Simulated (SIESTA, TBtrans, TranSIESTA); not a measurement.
## 3 layers of MgO(001) between W(100) leads (relaxed at zero bias, lead layers held): electron transport

Which level of theory is enough for the transmission of 3 layers of MgO(001) between W(100) leads (relaxed at zero bias, lead layers held)? The current runs along the third cell vector; the first and last atoms are layers of the leads.

Main program and level: SIESTA 5.4.2, TranSIESTA 5.4.2 and TBtrans 5.4.2; PBE, numerical atomic orbitals (DZP), PseudoDojo norm-conserving files converted to PSML; other levels are named step by step, in the first sound run; inputs show where later runs differ.

Most raw output is cut from this account.

### Step 1. Set-up

The cell holds 19 atoms: 13 W, 3 O and 3 Mg. Cell: a = 3.180 Å, b = 3.180 Å, c = 27.580 Å, α = 90.0°, β = 90.0°, γ = 90.0°. Regions: left electrode layer, 4 atoms (4 W); scattering region, 11 atoms (5 W, 3 O and 3 Mg); right electrode layer, 4 atoms (4 W). The structure's axis is c.

### Step 2. Relaxation with the leads held

The cell was put together by a script, and a conductance hangs on how the channel binds, so the channel relaxes first, in a cell of fixed length. The input lists the atoms that are held; the electrode layers are among them, since they must match the electrode run.

Contents of RELAX.fdf:

```
SystemLabel RELAX
NumberOfAtoms 19
NumberOfSpecies 3
%block ChemicalSpeciesLabel
  1 74 W
  2 8 O
  3 12 Mg
%endblock ChemicalSpeciesLabel
LatticeConstant 1.0 Ang
%block LatticeVectors
  3.180000 0.000000 0.000000
  0.000000 3.180000 0.000000
  0.000000 0.000000 27.580000
%endblock LatticeVectors
AtomicCoordinatesFormat Ang
%block AtomicCoordinatesAndAtomicSpecies
  0.000000 0.000000 0.795000 1
  1.590000 1.590000 2.385000 1
  0.000000 0.000000 3.975000 1
  1.590000 1.590000 5.565000 1
  0.000000 0.000000 7.155000 1
  1.590000 1.590000 8.745000 1
  1.590000 1.590000 10.945000 2
  0.000000 0.000000 10.945000 3
  0.000000 0.000000 12.995000 2
  1.590000 1.590000 12.995000 3
  1.590000 1.590000 15.045000 2
  0.000000 0.000000 15.045000 3
  1.590000 1.590000 17.245000 1
  0.000000 0.000000 18.835000 1
  1.590000 1.590000 20.425000 1
  0.000000 0.000000 22.015000 1
  1.590000 1.590000 23.605000 1
  0.000000 0.000000 25.195000 1
  1.590000 1.590000 26.785000 1
%endblock AtomicCoordinatesAndAtomicSpecies
XC.Functional GGA
XC.Authors PBE
PAO.BasisSize DZP
PAO.EnergyShift 0.01 Ry
PAO.SplitNorm 0.15
Mesh.Cutoff 250 Ry
ElectronicTemperature 800 K
Spin non-polarized
MaxSCFIterations 70
SCF.MustConverge true
SCF.DM.Tolerance 0.001
SCF.H.Tolerance 0.01 eV
SCF.Mixer.Method Pulay
SCF.Mixer.Weight 0.05
SCF.Mixer.History 10
WriteMullikenPop 1
%block kgrid.MonkhorstPack
  6 0 0 0.0
  0 6 0 0.0
  0 0 2 0.0
%endblock kgrid.MonkhorstPack
Diag.ParallelOverK true
MD.TypeOfRun Broyden
MD.Steps 16
MD.MaxForceTol 0.08 eV/Ang
MD.MaxDispl 0.15 Ang
Geometry.Must.Converge false
WriteForces true
WriteMDXmol true
%block Geometry.Constraints
  atom [1 -- 4]
  atom [16 -- 19]
%endblock Geometry.Constraints
```

The run is started by

```console
> OMP_NUM_THREADS=1 mpirun -n 4 siesta RELAX.fdf > relax.out
```

The job ended after 4.5 min (4 MPI ranks of Arm Neoverse V2, shared host; peak memory 1 GiB).

Relaxation path:

```
step  energy less that of the first step (eV)
   1                                   0.0000
   2                                  -0.1593
   3                                  -0.2352
   4                                  -0.2563
   5                                  -0.2666
   6                                  -0.2761
   7                                  -0.2762
```

The atoms that moved most (Å):

```
atom     dx     dy      dz  length
 Mg8  0.000  0.000  -0.121   0.121
Mg12  0.000  0.000   0.094   0.094
 W14  0.000  0.000  -0.073   0.073
  W5  0.000  0.000   0.070   0.070
  W6  0.000  0.000  -0.055   0.055
 W13  0.000  0.000   0.044   0.044
  O7  0.000  0.000  -0.021   0.021
Mg10  0.000  0.000  -0.014   0.014
```

The relaxed structure:

```xyz
19
Lattice="3.1800 0.0000 0.0000 0.0000 3.1800 0.0000 0.0000 0.0000 27.5800" Properties=species:S:1:pos:R:3 pbc="T T T"
W     0.0000    0.0000    0.7950
W     1.5900    1.5900    2.3850
W     0.0000    0.0000    3.9750
W     1.5900    1.5900    5.5650
W     0.0000    0.0000    7.2255
W     1.5900    1.5900    8.6897
O     1.5900    1.5900   10.9235
Mg    0.0000    0.0000   10.8239
O     0.0000    0.0000   12.9871
Mg    1.5900    1.5900   12.9808
O     1.5900    1.5900   15.0527
Mg    0.0000    0.0000   15.1391
W     1.5900    1.5900   17.2891
W     0.0000    0.0000   18.7617
W     1.5900    1.5900   20.4196
W     0.0000    0.0000   22.0150
W     1.5900    1.5900   23.6050
W     0.0000    0.0000   25.1950
W     1.5900    1.5900   26.7850
```

This step gave:

- free energy: -33022.4610 eV
- Fermi energy: -3.101 eV
- orbitals: 313
- largest force component on a free atom: 0.05521 eV/Å
- geometry steps: 8

The path lists 7 of the run's 8 geometries; the energy of the last one is missing from the table. From the first geometry to the last the energy changes by -0.277 eV.

### Step 3. Bulk run of the lead

This step: PBE, numerical atomic orbitals (DZP), PseudoDojo norm-conserving files converted to PSML; periodic bulk run (SIESTA 5.4.2).

System of this step: principal layer of the lead. The structure is cubic, space group Im-3m (No. 229). Conventional cell: a = 3.180 Å, b = 3.180 Å, c = 3.180 Å, α = 90.00°, β = 90.00°, γ = 90.00°. Nearest to W lie 8 W at 2.75 Å.

The half-infinite leads enter through self-energies, which come from the Hamiltonian of one bulk principal layer. This run also gives the lead's Fermi level, to which the junction is matched.

Contents of ELEC.fdf:

```
SystemLabel ELEC
NumberOfAtoms 4
NumberOfSpecies 3
%block ChemicalSpeciesLabel
  1 74 W
  2 8 O
  3 12 Mg
%endblock ChemicalSpeciesLabel
LatticeConstant 1.0 Ang
%block LatticeVectors
  3.180000 0.000000 0.000000
  0.000000 3.180000 0.000000
  0.000000 0.000000 6.360000
%endblock LatticeVectors
AtomicCoordinatesFormat Ang
%block AtomicCoordinatesAndAtomicSpecies
  0.000000 0.000000 0.795000 1
  1.590000 1.590000 2.385000 1
  0.000000 0.000000 3.975000 1
  1.590000 1.590000 5.565000 1
%endblock AtomicCoordinatesAndAtomicSpecies
XC.Functional GGA
XC.Authors PBE
PAO.BasisSize DZP
PAO.EnergyShift 0.01 Ry
PAO.SplitNorm 0.15
Mesh.Cutoff 300 Ry
ElectronicTemperature 300 K
Spin non-polarized
MaxSCFIterations 200
SCF.MustConverge true
SCF.DM.Tolerance 0.0001
SCF.H.Tolerance 0.001 eV
SCF.Mixer.Method Pulay
SCF.Mixer.Weight 0.05
SCF.Mixer.History 10
WriteMullikenPop 1
%block kgrid.MonkhorstPack
  8 0 0 0.0
  0 8 0 0.0
  0 0 16 0.0
%endblock kgrid.MonkhorstPack
Diag.ParallelOverK true
TS.HS.Save true
TS.DE.Save true
```

The run is started by

```console
> OMP_NUM_THREADS=1 mpirun -n 4 siesta ELEC.fdf > dzp.lead.out
```

The job ended after 11 s (4 MPI ranks; peak memory 0.76 GiB).

Numbers from this step:

```yaml
free_energy: -8252.8292 eV
fermi_energy: -2.904 eV
orbitals: 76
largest_coupling_past_the_next_principal_layer: 0 eV
```

SIESTA lists orbital radii in bohr. The longest on the lead's atoms, 6.68 bohr, is 3.54 Å, so two such orbitals overlap up to 7.07 Å; the nearest atoms of layers two apart are 8.26 Å apart. The projectors of the pseudopotentials let the Hamiltonian reach a little farther than the overlap.

The open system couples each principal layer to its neighbours alone. The stored Hamiltonian has no element past the next layer.

### Step 4. The junction at zero bias

This step: PBE, numerical atomic orbitals (DZP), PseudoDojo norm-conserving files converted to PSML; open system by non-equilibrium Green functions (TranSIESTA 5.4.2).

System of this step: 3 layers of MgO(001) between W(100) leads as built, then relaxed. The cell holds 19 atoms: 13 W, 3 O and 3 Mg. Its edges and angles: a = 3.180 Å, b = 3.180 Å, c = 27.580 Å, α = 90.0°, β = 90.0°, γ = 90.0°. Regions: left electrode layer, 4 atoms (4 W); scattering region, 11 atoms (5 W, 3 O and 3 Mg); right electrode layer, 4 atoms (4 W). The structure's axis is c.

Now the junction itself. A periodic cycle gives a start, then the density is found from Green functions with open boundaries, summed on a complex contour that starts below the deepest valence shell.

Contents of DEV.fdf:

```
SystemLabel DEV
NumberOfAtoms 19
NumberOfSpecies 3
%block ChemicalSpeciesLabel
  1 74 W
  2 8 O
  3 12 Mg
%endblock ChemicalSpeciesLabel
LatticeConstant 1.0 Ang
%block LatticeVectors
  3.180000 0.000000 0.000000
  0.000000 3.180000 0.000000
  0.000000 0.000000 27.580000
%endblock LatticeVectors
AtomicCoordinatesFormat Ang
%block AtomicCoordinatesAndAtomicSpecies
  0.000000 0.000000 0.795000 1
  1.590000 1.590000 2.385000 1
  0.000000 0.000000 3.975000 1
  1.590000 1.590000 5.565000 1
  0.000000 -0.000000 7.225477 1
  1.590000 1.590000 8.689652 1
  1.590000 1.590000 10.923527 2
  0.000000 0.000000 10.823861 3
  0.000000 0.000000 12.987125 2
  1.590000 1.590000 12.980767 3
  1.590000 1.590000 15.052711 2
  0.000000 0.000000 15.139077 3
  1.590000 1.590000 17.289148 1
  -0.000000 0.000000 18.761652 1
  1.590000 1.590000 20.419571 1
  0.000000 0.000000 22.015000 1
  1.590000 1.590000 23.605000 1
  0.000000 0.000000 25.195000 1
  1.590000 1.590000 26.785000 1
%endblock AtomicCoordinatesAndAtomicSpecies
XC.Functional GGA
XC.Authors PBE
PAO.BasisSize DZP
PAO.EnergyShift 0.01 Ry
PAO.SplitNorm 0.15
Mesh.Cutoff 300 Ry
ElectronicTemperature 300 K
Spin non-polarized
MaxSCFIterations 200
SCF.MustConverge true
SCF.DM.Tolerance 0.002
SCF.H.Tolerance 0.03 eV
TS.SCF.DM.Tolerance 0.0001
TS.SCF.H.Tolerance 2.205e-04 Ry
SCF.Mixer.Method Pulay
SCF.Mixer.Weight 0.05
SCF.Mixer.History 10
WriteMullikenPop 1
%block kgrid.MonkhorstPack
  8 0 0 0.0
  0 8 0 0.0
  0 0 2 0.0
%endblock kgrid.MonkhorstPack
%block TS.Elecs
  Left
  Right
%endblock TS.Elecs
%block TS.Elec.Left
  HS ELEC.TSHS
  DM-init bulk
  chemical-potential Left
  semi-inf-direction -A3
  electrode-position 1
  bulk true
  Eta 0.0001 eV
  Out-of-core true
  tbt.Out-of-core false
%endblock TS.Elec.Left
%block TS.Elec.Right
  HS ELEC.TSHS
  DM-init bulk
  chemical-potential Right
  semi-inf-direction +A3
  electrode-position end -1
  bulk true
  Eta 0.0001 eV
  Out-of-core true
  tbt.Out-of-core false
%endblock TS.Elec.Right
%block TS.ChemPots
  Left
  Right
%endblock TS.ChemPots
%block TS.ChemPot.Left
  mu V/2
  contour.eq
    begin
      C-Left
      T-Left
    end
%endblock TS.ChemPot.Left
%block TS.Contour.C-Left
  part circle
  from -100.0 eV + V/2 to -10 kT + V/2
  points 40
  method g-legendre
%endblock TS.Contour.C-Left
%block TS.Contour.T-Left
  part tail
  from prev to inf
  points 10
  method g-fermi
%endblock TS.Contour.T-Left
%block TS.ChemPot.Right
  mu -V/2
  contour.eq
    begin
      C-Right
      T-Right
    end
%endblock TS.ChemPot.Right
%block TS.Contour.C-Right
  part circle
  from -100.0 eV - V/2 to -10 kT - V/2
  points 40
  method g-legendre
%endblock TS.Contour.C-Right
%block TS.Contour.T-Right
  part tail
  from prev to inf
  points 10
  method g-fermi
%endblock TS.Contour.T-Right
TS.Elecs.Neglect.Principal true
TS.Contours.Eq.Pole 2.5 eV
%block TS.Contours.nEq
  neq
%endblock TS.Contours.nEq
%block TS.Contour.nEq.neq
  part line
  from -|V|/2 - 5 kT to |V|/2 + 5 kT
  delta 0.02 eV
  method mid-rule
%endblock TS.Contour.nEq.neq
Diag.ParallelOverK true
SaveElectrostaticPotential true
DM.UseSaveDM true
SolutionMethod transiesta
TS.Voltage 0 eV
TS.SCF.dQ.Converge false
TS.Contours.nEq.Eta 0.005 eV
```

The run is started by

```console
> OMP_NUM_THREADS=1 mpirun -n 4 siesta DEV.fdf > dzp.scf0.out
```

Elapsed: 6.8 min, on 4 MPI ranks; peak memory 1.1 GiB.

The run finished; it serves as a test, and its numbers are not taken as the result.

The cycle met its tolerances with 120 electrons missing, so this case is not a sound solution and its transmission is not used. The charge balance is the check that shows it.

### Step 5. The junction at zero bias, case periodic cell

This step: PBE, numerical atomic orbitals (DZP), PseudoDojo norm-conserving files converted to PSML; periodic run of the junction (SIESTA 5.4.2).

Changed here: periodic cell. A periodic run needs no contour and no self-energies in its cycle; at zero bias it agrees with the open one where the leads screen well.

DEV.fdf, as its differences from that of step 4:

```diff
@@ -46,6 +46,4 @@
 SCF.MustConverge true
-SCF.DM.Tolerance 0.002
-SCF.H.Tolerance 0.03 eV
-TS.SCF.DM.Tolerance 0.0001
-TS.SCF.H.Tolerance 2.205e-04 Ry
+SCF.DM.Tolerance 0.0001
+SCF.H.Tolerance 0.001 eV
 SCF.Mixer.Method Pulay
@@ -143,5 +141,3 @@
 DM.UseSaveDM true
-SolutionMethod transiesta
-TS.Voltage 0 eV
-TS.SCF.dQ.Converge false
-TS.Contours.nEq.Eta 0.005 eV
+SolutionMethod diagon
+TS.HS.Save true
```

The run is started by

```console
> OMP_NUM_THREADS=1 mpirun -n 4 siesta DEV.fdf > periodic.scf0.out
```

Run time: 83 s. Hardware: 4 MPI ranks; peak memory 1.1 GiB.

Counted from each run's Fermi level, the end layer's on-site energies lie 0.15 eV from those of the bulk electrode, a step that scatters a little.

### Step 6. Transmission at zero bias

This step: PBE, numerical atomic orbitals (DZP), PseudoDojo norm-conserving files converted to PSML; Hamiltonian of the periodic cell between leads' self-energies (TBtrans 5.4.2).

With the Hamiltonian fixed, the transmission follows on an energy grid along the real axis; no further self-consistency is needed.

Contents of TBT.fdf:

```
TS.Voltage 0 eV
TBT.HS DEV.TSHS
%block TBT.k
  16 0 0 0.0
  0 16 0 0.0
  0 0 1 0.0
%endblock TBT.k
%block TBT.Contour.line
  from -0.62 eV to 0.62 eV
  delta 0.04 eV
  method mid-rule
%endblock TBT.Contour.line
TBT.T.Bulk true
TBT.DOS.Gf true
TBT.T.Eig 0
TBT.Elecs.Eta 0.0001 eV
%include DEV.fdf
```

The run is started by

```console
> OMP_NUM_THREADS=1 mpirun -n 4 tbtrans TBT.fdf > periodic.tbt0.out
```

Run time: 42 s. Hardware: 4 MPI ranks; peak memory 0.2 GiB.

Numbers from this step:

| Property | Result |
| --- | --- |
| transmission at the Fermi level | 5.84e-4 |
| open channels of the lead | 1.351 |
| conductance | 8.10e-4 G₀ |
| conductance per area | 6.20e11 S/m² |

One spin. Transmission against energy, zero at the Fermi level:

energy (eV), transmission and a bar:
```
   -0.600     0.0021 ##
   -0.560     0.0022 ##
   -0.520     0.0023 ##
   -0.480     0.0023 ##
   -0.440     0.0020 ##
   -0.400     0.0025 ##
   -0.360     0.0024 ##
   -0.320     0.0177 ####################
   -0.280     0.0024 ##
   -0.240     0.0025 ##
   -0.200     0.0021 ##
   -0.160     0.0013 #
   -0.120     0.0007 
   -0.080     0.0027 ###
   -0.040     0.0004 
    0.000     0.0006 
    0.040     0.0008 
    0.080     0.0015 #
    0.120     0.0028 ###
    0.160     0.0052 ######
    0.200     0.0113 #############
    0.240     0.0200 #######################
    0.280     0.0178 ####################
    0.320     0.0166 ###################
    0.360     0.0209 ########################
    0.400     0.0261 ##############################
    0.440     0.0247 ############################
    0.480     0.0233 ###########################
    0.520     0.0224 ##########################
    0.560     0.0227 ##########################
    0.600     0.0243 ############################
```

At the mean Fermi level; k in fractions of b1, b2. Transmission by k, the first 40 of 130 rows:

```
     k1      k2    weight         t
-0.4375       0  0.007812  0.002335
 -0.375       0  0.007812   3.41e-4
-0.3125       0  0.007812   1.01e-4
  -0.25       0  0.007812   2.34e-6
-0.1875       0  0.007812   7.76e-6
 -0.125       0  0.007812  0.008637
-0.0625       0  0.007812  0.002365
      0       0  0.003906   1.52e-4
    0.5       0  0.003906  0.004975
-0.4375  0.0625  0.007812   8.45e-4
 -0.375  0.0625  0.007812   4.10e-4
-0.3125  0.0625  0.007812   7.24e-5
  -0.25  0.0625  0.007812   4.40e-6
-0.1875  0.0625  0.007812   1.55e-5
 -0.125  0.0625  0.007812   7.12e-4
-0.0625  0.0625  0.007812  0.002001
      0  0.0625  0.007812  0.002365
 0.0625  0.0625  0.007812  0.002001
  0.125  0.0625  0.007812   7.12e-4
 0.1875  0.0625  0.007812   1.55e-5
   0.25  0.0625  0.007812   4.40e-6
 0.3125  0.0625  0.007812   7.24e-5
  0.375  0.0625  0.007812   4.10e-4
 0.4375  0.0625  0.007812   8.45e-4
    0.5  0.0625  0.007812  0.002258
-0.4375   0.125  0.007812   6.97e-5
 -0.375   0.125  0.007812   3.86e-5
-0.3125   0.125  0.007812   6.82e-6
  -0.25   0.125  0.007812   1.79e-7
-0.1875   0.125  0.007812   8.95e-6
 -0.125   0.125  0.007812   1.52e-5
-0.0625   0.125  0.007812   7.12e-4
      0   0.125  0.007812  0.008637
 0.0625   0.125  0.007812   7.12e-4
  0.125   0.125  0.007812   1.52e-5
 0.1875   0.125  0.007812   8.95e-6
   0.25   0.125  0.007812   1.79e-7
 0.3125   0.125  0.007812   6.82e-6
  0.375   0.125  0.007812   3.86e-5
 0.4375   0.125  0.007812   6.97e-5
```

Mulliken DOS an atom, one spin over height of the atomic layer and energy from the Fermi level.

log10 of the mean of each cell in states/eV. Values, 12 rows by 8 columns:
```
-0.1 -0.7 -1.7 -1.9 -1.7 -0.6 -1.0  0.2
 1.3 -0.9 -1.3 -1.8 -1.7 -0.6 -1.1  0.2
-0.3 -0.7 -1.7 -1.8 -1.7 -0.7 -1.1  0.0
-0.3 -0.7 -1.7 -1.8 -1.7 -0.7 -1.2 -0.1
-0.3 -0.6 -1.8 -2.1 -1.9 -0.7 -1.2 -0.2
-0.3 -0.7 -1.9 -2.6 -2.0 -0.6 -1.1 -0.2
 1.7 -0.3 -0.7 -2.0 -2.0 -0.5 -1.0 -0.1
-0.4 -0.6 -2.0 -3.0 -2.0 -0.5 -1.1 -0.1
 0.4  0.2 -1.1 -2.2 -1.5 -0.2 -0.8 -0.1
 0.9  0.6 -0.6 -1.9 -1.2  0.1 -0.6  0.0
 0.4 -0.5 -1.6 -2.8 -1.6 -0.3 -0.7  0.0
-0.1 -0.4 -1.6 -2.8 -1.6 -0.4 -0.7 -0.1
```
Columns: height of the atomic layer (Å) from 7.23 to 20.4 (not evenly spaced); rows upwards: energy from the Fermi level (eV) from -0.6 to 0.6.

One spin. Table of open channels of the lead by energy, zero at the Fermi level:

```
energy (eV)  open channels of the lead
     -0.600                       1.24
     -0.560                       1.15
     -0.520                       1.15
     -0.480                       1.13
     -0.440                       1.10
     -0.400                       1.13
     -0.360                       1.13
     -0.320                       1.16
     -0.280                       1.16
     -0.240                       1.12
     -0.200                       1.18
     -0.160                       1.18
     -0.120                       1.16
     -0.080                       1.26
     -0.040                       1.32
      0.000                       1.35
      0.040                       1.36
      0.080                       1.40
      0.120                       1.34
      0.160                       1.40
      0.200                       1.52
      0.240                       1.60
      0.280                       1.59
      0.320                       1.60
      0.360                       1.69
      0.400                       1.76
      0.440                       1.88
      0.480                       1.98
      0.520                       2.01
      0.560                       2.04
      0.600                       2.04
```

The conductance is 8.1e-4 G0. That is a thermal mean; T at the Fermi level itself gives 5.8e-4 G0, and T(E) is not smooth near it. The layers next to the electrodes carry up to 12 times the density of states of their neighbours, as a mean over the energy window, which a clean join to the bulk electrodes would not give, so these densities of states aren't the junction's own. In two junctions of this kind that were run again with their own Hamiltonian in the electrode layers, the excess vanished and the conductance moved by 4 and 5 % (one of them with a smaller broadening too); single k-points can move more. By hand: With G0 = 2e²/h = 77.48 µS, G = 8.1e-4 × 77.48 µS = 0.0627 µS, a resistance of 15.9 MΩ a cell. Per area that is a resistance of 1.61 Ω µm². The largest transmission lies at k = (0.50, 0.12), 0.012.

### Step 7. The junction at zero bias, case basis SZP, periodic cell

This step: PBE, numerical atomic orbitals (SZP), PseudoDojo norm-conserving files converted to PSML; periodic run of the junction (SIESTA 5.4.2).

Changed here: basis SZP, periodic cell. A smaller basis is cheaper as a rule and a larger one more complete; the conductance shows what that is worth. The electrode was run again at this level first.

DEV.fdf, as its differences from that of step 5:

```diff
@@ -38,3 +38,3 @@
 XC.Authors PBE
-PAO.BasisSize DZP
+PAO.BasisSize SZP
 PAO.EnergyShift 0.01 Ry
```

The run is started by

```console
> OMP_NUM_THREADS=1 mpirun -n 4 siesta DEV.fdf > szp.scf0.out
```

Wall time 42 s (4 MPI ranks); peak memory 0.93 GiB.

Counted from each run's Fermi level, the end layer's on-site energies lie 0.18 eV from those of the bulk electrode, which is much: features of T(E) can be displaced by as much. The largest force on an atom between the electrode layers is 0.38 eV/Å.

(Part 1 of 2 ends here.)

[Logs are printed without paths, hosts, clocks, repeated set-up lines and the standing remarks that a program may print on its own settings, such as how far it seeks lower states.]

[Hosts, paths, dates, database ids (printed as entryN), source tags and the programs' standing remarks are cut or masked in the printed files.]
